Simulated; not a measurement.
# Calculated records

```cif
data_h3c4f
_symmetry_space_group_name_H-M 'P 1'
_symmetry_Int_Tables_number 1
_cell_length_a 2.5475
_cell_length_b 2.5475
_cell_length_c 46.3187
_cell_angle_alpha 90.000
_cell_angle_beta 90.000
_cell_angle_gamma 120.000
_cell_volume 260.33
loop_
_atom_site_label
_atom_site_type_symbol
_atom_site_fract_x
_atom_site_fract_y
_atom_site_fract_z
_atom_site_occupancy
H1 H 0.66667 0.33333 0.41128 1
C2 C 0.66667 0.33333 0.43522 1
C3 C 0.33333 0.66667 0.44518 1
H4 H 0.33333 0.66667 0.46906 1
F5 F 0.33333 0.66667 0.52486 1
C6 C 0.33333 0.66667 0.55461 1
C7 C 0.00000 0.00000 0.56487 1
H8 H 0.00000 0.00000 0.58872 1
_calc_subject 'The stack of H-CC-H chair under H-CC-F chair, shifted by two thirds of the diagonal between two gates'
_calc_method 'plane-wave DFT, PBE-D3(BJ), built-in PAW (and 1 further level or step)'
_calc_program 'unnamed code'
_calc_settings_of_one_run 'cutoff 420 eV, 36×36×1 k-mesh, Fermi-Dirac occupations, smearing width 0.02585 eV, 2 layers, gates two, opposite, displacement field 0, distance from the layer to a gate 6 Å'
_calc_cost '9 runs, 8.5 min in all on 2 threads of Intel Xeon Platinum 8488C (Sapphire Rapids), shared host (the runs of this entry)'
_calc_notes 'The program’s warnings: xc potential rough in thin density.'
_calc_gap_with_uncharged_gates 'none'
_calc_electrostatic_distance_between_the_gates '9.78 Å'
_calc_geometric_distance_between_the_gates '20.2 Å'
_calc_gap_at_3p62_v_nm '0.0907 eV'
```

[Logs are printed without paths, hosts, clocks, repeated set-up lines and the standing remarks that a program may print on its own settings, such as how far it seeks lower states.]

[Hosts, paths, dates, database ids (printed as entryN), source tags and the programs' standing remarks are cut or masked in the printed files.]

[Maps of the electrostatic potential energy from the program leave out the sawtooth potential of an applied field or a dipole correction, so their vacuum need not be flat; planar profiles and work functions include it.]
